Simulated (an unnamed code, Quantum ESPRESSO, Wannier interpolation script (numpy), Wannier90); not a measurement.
# free-standing square Ru monolayer, spacing 2.904 A: intrinsic Hall effects, part 3 of 3

How large a transverse current does the Berry curvature of free-standing square Ru monolayer, spacing 2.904 A drive, and how does it follow the filling?

Quantum ESPRESSO and Wannier90; PBEsol, plane waves, spinors with spin–orbit coupling; Wannier interpolation.

So far. Step 2 (SCF on spinors): The run ends ferromagnetic, in the typed pattern.

## (9) Interpolation on dense meshes

Level of this step: Wannier interpolation of PBEsol plane-wave DFT on spinors with spin-orbit coupling, PseudoDojo norm-conserving fully relativistic potentials; rigid bands, intrinsic parts; majority spin along the axis (Wannier interpolation script (numpy)).

Now the model is summed over the zone. Several meshes show the convergence; the finer ones use the symmetry of the state to skip equivalent points.

A script takes Wannier90's subspace and gauge as they are, with no iterations of its own, and reads the exact spin matrices. Pairs of states closer than 0.02 eV are damped in the spin and orbital sums (the key broadening serves the optics alone). Meshes are rounded to multiples of the Wannier mesh, and the results are averaged over the point group, which imposes its zeros and equalities. The key l_leaves_out drops the listed p shells from the orbital operator. The cell holds 14.0 Å along the normal, vacuum included. Logs give S/cm of that cell; tables and results give the sheet's conductance, and components with a current or field along the normal have no meaning. The axis is that of the majority spin, which the programs print as a positive magnetization.

Contents of berry.in:

```
seed = w
model = wannier90
reduce_mesh = true
fermi_energy = -1.42648
temperature = 300
threads = 2
electrons = 8
moments = 0.000 -0.000 2.351
meshes = 55 55 1  120 120 1  180 180 1
outer_window = -5.65 25.37
frozen_window = -5.65 1.57
l_leaves_out = 2  # p shells of the metals
broadening = 0.05
plane = -0.5 -0.5 -0.0  1 0 0  0 1 0
plane_points = 61
node_window = 0.2
node_mesh = 14
```

Launch:

```
$ python berry.py berry.in
```

Log:

```text
Wannier interpolation of Berry-phase quantities

 bands 81, functions 18, k-points 25 (5 5 1), neighbours 6
 states in the outer window: 72 to 80; frozen: 10 to 14
 subspace: Omega_I = 18.9320 A^2 [...]; least singular value of the projections 1.62e-01; [...]; share on the trial orbitals 0.9844
 total spread 30.6133 A^2
   n      centre (A)                     spread (A^2)
   1    0.0000    0.0000    7.0000     2.3346
   2    0.0000    0.0000    7.0000     2.3859
   3    0.0000    0.0000    7.0000     3.1440
   4    0.0000    0.0000    7.0000     2.7805
   5    0.0000    0.0000    7.0000     2.6466
   6    0.0000    0.0000    7.0000     2.7759
[...]
sums are averaged over 16 operations of the point group (8 with time reversal)
 Fermi level of the model for 8 electrons at 300 K: -1.4364 eV (-10 meV from the typed one)
 model ready after 1 s

 anomalous Hall conductivity at the Fermi level (S/cm)
   mesh            T = 0: yz          zx          xy    |  T: yz          zx          xy       seconds   points summed
   55   55    1          0.0         0.0       -73.2  |         0.0         0.0       -86.2       0.7      3025
  120  120    1          0.0         0.0       -72.2  |         0.0         0.0       -86.2       0.5      2275
  180  180    1          0.0         0.0       -75.1  |         0.0         0.0       -86.1       1.1      4750
 mesh 55 55 1: spin Hall z:xy x:yz y:zx       3.3       0.6      15.9; orbital     518.0    -252.4     -75.6; Nernst   0.000   0.000  -0.620
 mesh 120 120 1: spin Hall z:xy x:yz y:zx       3.4       0.6      15.9; orbital     518.1    -252.2     -75.6; Nernst   0.000   0.000  -0.622
 mesh 180 180 1: spin Hall z:xy x:yz y:zx       3.4       0.6      15.9; orbital     518.0    -252.3     -75.6; Nernst   0.000   0.000  -0.619
 largest part removed by the averaging on the shifted mesh 55 55 1 (noise of model and mesh): ahc 0, shc 0, ohc 3

 at the Fermi level, T = 300 K: states below 8.000, density of states 2.091 /eV a cell
 anomalous Nernst conductivity yz zx xy (A/(m K)):     0.000     0.000    -0.619
 plasma energies xx yy zz (eV):    3.937    3.937    0.000
 spin moment of the model (muB):    0.000    0.000    2.563
 orbital moment about the atoms (muB):   0.0000   0.0000   0.2004
 spin Hall conductivity ((hbar/e) S/cm); rows current, columns field
   x         0.0        0.0        0.0
             0.0        0.0        0.6
             0.0      -15.9        0.0
   y         0.0        0.0       -0.6
             0.0        0.0        0.0
            15.9        0.0        0.0
   z         0.0        3.4        0.0
            -3.4        0.0        0.0
             0.0        0.0        0.0
 orbital (atom-centred) Hall conductivity ((hbar/e) S/cm); rows current, columns field
   x         0.0        0.0        0.0
             0.0        0.0     -252.3
             0.0       75.6        0.0
   y         0.0        0.0      252.3
             0.0        0.0        0.0
           -75.6        0.0        0.0
   z         0.0      518.0        0.0
          -518.0        0.0        0.0
             0.0        0.0        0.0
[...]
curvature map on 61 x 61 points: largest |Omega| x y z (A^2)        0.0        0.0        8.1

 touching points of neighbouring bands within 0.2 eV: 16 found (0 s; the search isn't exhaustive)
    k (fractional)              lower band  E-EF (eV)  Chern number
  -0.1282   0.1538   0.0000        9       0.148 line or unresolved
   0.1538  -0.1282   0.0000        9       0.148 line or unresolved
  -0.0408   0.0886   0.0000        8      -0.048 line or unresolved
   0.0885  -0.0408   0.0000        8      -0.048 line or unresolved
  -0.0553  -0.0801   0.0000        8      -0.048 line or unresolved
   0.2909   0.2908   0.0000        8       0.051 line or unresolved
  -0.1276  -0.1542   0.0000        9       0.147 line or unresolved
   0.1445   0.1410   0.0000        9       0.152 line or unresolved
   0.0898  -0.3491   0.0000        8       0.013 line or unresolved
  -0.3491   0.0898   0.0000        8       0.013 line or unresolved
  -0.2704  -0.3382   0.0000        8       0.084 line or unresolved
  -0.3382  -0.2704   0.0000        8       0.084 line or unresolved
   0.3246  -0.2731   0.0000        8       0.072 line or unresolved
  -0.2731   0.3246   0.0000        8       0.072 line or unresolved
  -0.2677  -0.4896   0.0000        8       0.156 line or unresolved
  -0.4896  -0.2677   0.0000        8       0.156 line or unresolved

 done after 4 s
```

Elapsed: 3.9 s, on 2 threads of Arm Neoverse V2, shared host; peak memory 0.13 GiB; 6.4 s of CPU time.

The model follows the run's bands within 1.5 eV of the Fermi energy to 16 meV r.m.s. and 79 meV at worst, inside the 50 and 400 meV that were set as limits.

On the meshes from coarse to fine the Hall conductance at 300 K reads -0.312, -0.312 and -0.311 e²/h. The last step changes it by under 1 %, so at the Fermi energy the sum has settled for this model.

On the meshes from coarse to fine the spin Hall component z:xy at 300 K reads 0.012, 0.012 and 0.012 (hbar/e) e²/h. The value is small.

T = 300 K, mesh [180, 180, 1]. Table of anomalous Hall conductivity, xy by shift of the Fermi energy, zero at the neutral filling:

shift of the Fermi energy (eV), anomalous Hall conductivity, xy (e²/h) and a bar from the least value:
```
    -1.50       1.01 ###########################
    -1.40       0.04 #####################
    -1.30      -0.70 #################
    -1.20      -0.93 ################
    -1.10      -1.37 #############
    -1.00      -1.80 ##########
    -0.90      -2.64 #####
    -0.80      -3.52 
    -0.65      -2.96 ###
    -0.55      -2.72 #####
    -0.45      -2.26 ########
    -0.35      -1.35 #############
    -0.25      -1.05 ###############
    -0.15      -0.95 ###############
    -0.05      -0.51 ##################
     0.00      -0.31 ###################
     0.05      -0.20 ####################
     0.15      -0.04 #####################
     0.25       0.08 ######################
     0.35       0.18 ######################
     0.45       0.34 #######################
     0.55       0.79 ##########################
     0.65       1.31 #############################
     0.80       1.46 ##############################
     0.90       0.62 #########################
     1.00       0.85 ##########################
     1.10       0.64 #########################
     1.20       0.25 #######################
     1.30       0.27 #######################
     1.40       0.09 ######################
     1.50       0.06 ######################
```

T = 300 K, mesh [180, 180, 1]. Spin Hall conductivity, z:xy against shift of the Fermi energy, zero at the neutral filling:

```tsv
shift of the Fermi energy (eV)	spin Hall conductivity, z:xy ((hbar/e) e²/h)
-1.50	-0.449
-1.35	-0.272
-1.20	-0.111
-1.05	0.142
-0.95	0.457
-0.80	0.484
-0.65	-0.505
-0.50	-0.549
-0.35	-0.312
-0.20	-0.161
-0.05	-0.016
0.00	0.012
0.05	0.021
0.20	-0.078
0.35	0.081
0.50	0.279
0.65	0.675
0.80	0.772
0.95	0.394
1.05	0.421
1.20	0.016
1.35	0.064
1.50	0.092
```

The orbital current is built from atom-centred L of d and f shells and p of p-block atoms; its size, and at times its sign, hang on that choice and on the model.

T = 300 K, mesh [180, 180, 1]. Table of orbital Hall conductivity, z:xy by shift of the Fermi energy, zero at the neutral filling:

```tsv
shift of the Fermi energy (eV)	orbital Hall conductivity, z:xy ((hbar/e) e²/h)
-1.50	0.983
-1.40	1.71
-1.35	1.97
-1.25	2.14
-1.20	2.21
-1.10	2.45
-1.00	2.61
-0.95	2.63
-0.85	2.50
-0.75	2.31
-0.70	2.25
-0.60	2.05
-0.55	2.07
-0.45	2.17
-0.35	2.04
-0.30	1.95
-0.20	1.86
-0.10	1.88
-0.05	1.88
0.00	1.87
0.05	1.89
0.10	1.94
0.20	2.06
0.30	2.04
0.35	2.02
0.45	1.95
0.55	1.74
0.60	1.58
0.70	1.54
0.75	1.48
0.85	1.22
0.95	0.921
1.00	0.755
1.10	0.303
1.20	0.023
1.25	0.013
1.35	-0.019
1.40	-0.01
1.50	0.025
```

Sign(Ω) log10(1 + |Ω|/Å²), Ω along z of the filled states over k along [1.0, 0.0, 0.0] and k along [0.0, 1.0, 0.0].

Values, 12 rows by 16 columns, each cell a mean:
```
 0.000  0.006  0.266  0.268  0.089  0.033  0.107  0.148  0.148  0.107  0.033  0.089  0.268  0.266  0.006  0.000
 0.083  0.113  0.174  0.285  0.127  0.010  0.092  0.250  0.250  0.092  0.010  0.127  0.285  0.174  0.113  0.083
 0.360  0.215  0.293  0.487  0.270  0.021 -0.160 -0.181 -0.181 -0.160  0.021  0.270  0.487  0.293  0.215  0.360
 0.077  0.089  0.143  0.238  0.207  0.052 -0.003 -0.001 -0.001 -0.003  0.052  0.207  0.238  0.143  0.089  0.077
 0.061  0.044 -0.053 -0.056  0.004  0.052  0.055  0.074  0.074  0.055  0.052  0.004 -0.056 -0.053  0.044  0.061
 0.135  0.252  0.024 -0.146 -0.039  0.092  0.042 -0.055 -0.055  0.042  0.092 -0.039 -0.146  0.024  0.252  0.135
 0.135  0.252  0.024 -0.146 -0.039  0.092  0.042 -0.055 -0.055  0.042  0.092 -0.039 -0.146  0.024  0.252  0.135
 0.061  0.044 -0.053 -0.056  0.004  0.052  0.055  0.074  0.074  0.055  0.052  0.004 -0.056 -0.053  0.044  0.061
 0.077  0.089  0.143  0.238  0.207  0.052 -0.003 -0.001 -0.001 -0.003  0.052  0.207  0.238  0.143  0.089  0.077
 0.360  0.215  0.293  0.487  0.270  0.021 -0.160 -0.181 -0.181 -0.160  0.021  0.270  0.487  0.293  0.215  0.360
 0.083  0.113  0.174  0.285  0.127  0.010  0.092  0.250  0.250  0.092  0.010  0.127  0.285  0.174  0.113  0.083
 0.000  0.006  0.266  0.268  0.089  0.033  0.107  0.148  0.148  0.107  0.033  0.089  0.268  0.266  0.006  0.000
```
Columns: k along [1.0, 0.0, 0.0] from -0.5 to 0.5; rows upwards: k along [0.0, 1.0, 0.0] from -0.5 to 0.5.

## (10) Spin Hall conductivity by postw90

postw90 gives one component by its own formula, as a check of size and sign.

Contents of w.win:

```
(the same file with)
berry = true
berry_task = shc
shc_method = qiao
berry_kmesh = 55 55 1
shc_alpha = 1
shc_beta = 2
shc_gamma = 3
kubo_adpt_smr = false
kubo_smr_fixed_en_width = 0.02
fermi_energy_min = -2.4265
fermi_energy_max = -0.4265
fermi_energy_step = 0.1
```

Launch:

```
$ OMP_NUM_THREADS=1 mpirun -n 2 postw90.x w > shc.out
```

Log:

```text
[excerpt: banners, tables of k-points and intermediate centres left out]
                                    SYSTEM
                                    ------
                              Lattice Vectors (Ang)
                    a_1     2.904000   0.000000   0.000000
                    a_2     0.000000   2.904000   0.000000
                    a_3     0.000000   0.000000  14.000000
                   Unit Cell Volume:     118.06502  (Ang^3)
                        Reciprocal-Space Vectors (Ang^-1)
                    b_1     2.163631   0.000000   0.000000
                    b_2     0.000000   2.163631   0.000000
                    b_3     0.000000   0.000000   0.448799
 *----------------------------------------------------------------------------*
 |   Site       Fractional Coordinate          Cartesian Coordinate (Ang)     |
 +----------------------------------------------------------------------------+
 | ru   1   0.00000   0.00000   0.50000   |    0.00000   0.00000   7.00000    |
 *----------------------------------------------------------------------------*
 *-------------------------------- POSTW90 -----------------------------------*
 |  Number of Wannier Functions               :                18             |
 |  Number of electrons per state             :                 1             |
 |  Scissor shift applied to conduction bands :             0.000             |
 |  Number of valence bands                   :       not defined             |
 |  Fermi energy     :      21 steps from   -2.426 to   -0.426 eV             |
 |  Output verbosity (1=low, 5=high)          :                 1             |
 |  Timing Level (1=low, 5=high)              :                 1             |
 |  Optimisation (0=memory, 3=speed)          :                 3             |
[... cut ...]
 | Completeness relation is fully satisfied [Eq. (B1), PRB 56, 12847 (1997)]  |
 +----------------------------------------------------------------------------+
 |                  b_k Vectors (Ang^-1) and Weights (Ang^2)                  |
 |                  ----------------------------------------                  |
 |            No.         b_k(x)      b_k(y)      b_k(z)        w_b           |
 |            ---        --------------------------------     --------        |
 +----------------------------------------------------------------------------+
 |                           b_k Directions (Ang^-1)                          |
 |                           -----------------------                          |
 |            No.           x           y           z                         |
 |            ---        --------------------------------                     |
 +----------------------------------------------------------------------------+
 Reading restart information from file w.chk :
 written on   at 20:32:46 ... done
 Reading overlaps from w.mmn in get_AA_R
 Computed and read Wannier centres different. This can happen for guiding_centres=T
 Reading spin matrices from w.spn in get_SS_R : Created
 Reading spin matrices from w.spn in get_SHC_R : Created
 Reading overlaps from w.mmn in get_SHC_R
 Properties calculated in module  b e r r y
   * Spin Hall Conductivity
     Qiao's SHC (Phys.Rev.B 98.214402)
     Fermi energy scan
 Calculation started
 Interpolation grid: 55 55 1
 Using fixed smearing
       fixed smearing width    0.020 eV
 Output data files related to Spin Hall conductivity:
   * w-shc-fermiscan.dat
 All done: postw90 exiting
```

T = 0 K, mesh [55, 55, 1]. Spin Hall conductivity, z:xy against shift of the Fermi energy, zero at the Fermi energy typed for the model:

```tsv
shift of the Fermi energy (eV)	spin Hall conductivity, z:xy ((hbar/e) e²/h)
-1.000	0.335
-0.900	0.693
-0.800	0.382
-0.700	-0.325
-0.600	-0.738
-0.500	-0.573
-0.400	-0.299
-0.300	-0.278
-0.200	-0.133
-0.100	-0.039
0.000	0.026
0.100	0.031
0.200	-0.044
0.300	0.046
0.400	0.15
0.500	0.321
0.600	0.734
0.700	0.517
0.800	1.45
0.900	0.516
1.000	0.568
```

The scan is centred on the Fermi energy typed for the model. At zero temperature and on this coarse mesh it is a rough check: at zero shift it gives 0.026 against 0.012 from the script's dense sum.

## (11) Size in conductance quanta

The log gives -86.1 S/cm for a cell 14.00 Å high. A sheet's conductance is that value times the height: -86.1 S/cm × 14.00×10⁻⁸ cm = -1.205×10⁻⁵ S. One quantum is e²/h = 3.874×10⁻⁵ S, so the sheet carries -0.311 e²/h, whatever the vacuum.

## (12) Summary of results

| Quantity | Value |
| --- | --- |
| state | ferromagnetic |
| anomalous Hall conductivity at 300 K, σ_xy | -0.311 e²/h |
| anomalous Nernst conductivity at 300 K | -0.87 nA/K, in doubt |
| spin Hall conductivity z:xy (spin:current,field) at 300 K | 0.012 (hbar/e) e²/h |
| Wannier functions | 18, miss along the path 16 meV r.m.s. near the Fermi energy |

What this shows: At 300 K the intrinsic Hall conductivity of the sheet is -0.311 e²/h. The spin Hall conductivity z:xy is 0.012 (hbar/e) e²/h. Within ±1.0 eV this spin Hall component is largest in size, about 0.81, with the Fermi energy shifted by 0.75 eV, and it changes sign in that range; away from zero shift the mesh wasn't checked. In doubt: the Nernst value (on a common mesh the model from a second program gives -0.224 against -0.866 for one component). A shift of the Fermi energy by ±0.1 eV moves the largest component between -0.753 and -0.122 e²/h, so doping, disorder or another functional can change it much. The curvature on the map reaches about 8.1 Å². In the results only the spin Hall component with the spin along the moments is given; where spin–orbit splittings are small, it also hangs on the damping of close pairs (0.02 eV here). Only the intrinsic part is computed; wherever there are carriers, scattering adds side-jump and skew parts of either sign. The typed magnetic state was kept; it was not shown to be the lowest, and a real sample may order otherwise. The atoms were not relaxed.

[Logs and program files are shortened in this print: banners, set-up blocks, solver, clock and traceback lines can be left out without a mark of their own.]

[Logs are printed without paths, hosts, clocks, repeated set-up lines and the standing remarks that a program may print on its own settings, such as how far it seeks lower states.]

[Hosts, paths, dates, database ids (printed as entryN), source tags and the programs' standing remarks are cut or masked in the printed files.]

[Where a cell is said to come from a database of computed structures, the database is the Materials Project.]

[Lattice constants of own cells that a recipe calls measured were typed without a cited source.]

[This study's Quantum ESPRESSO runs used version 7.5.]
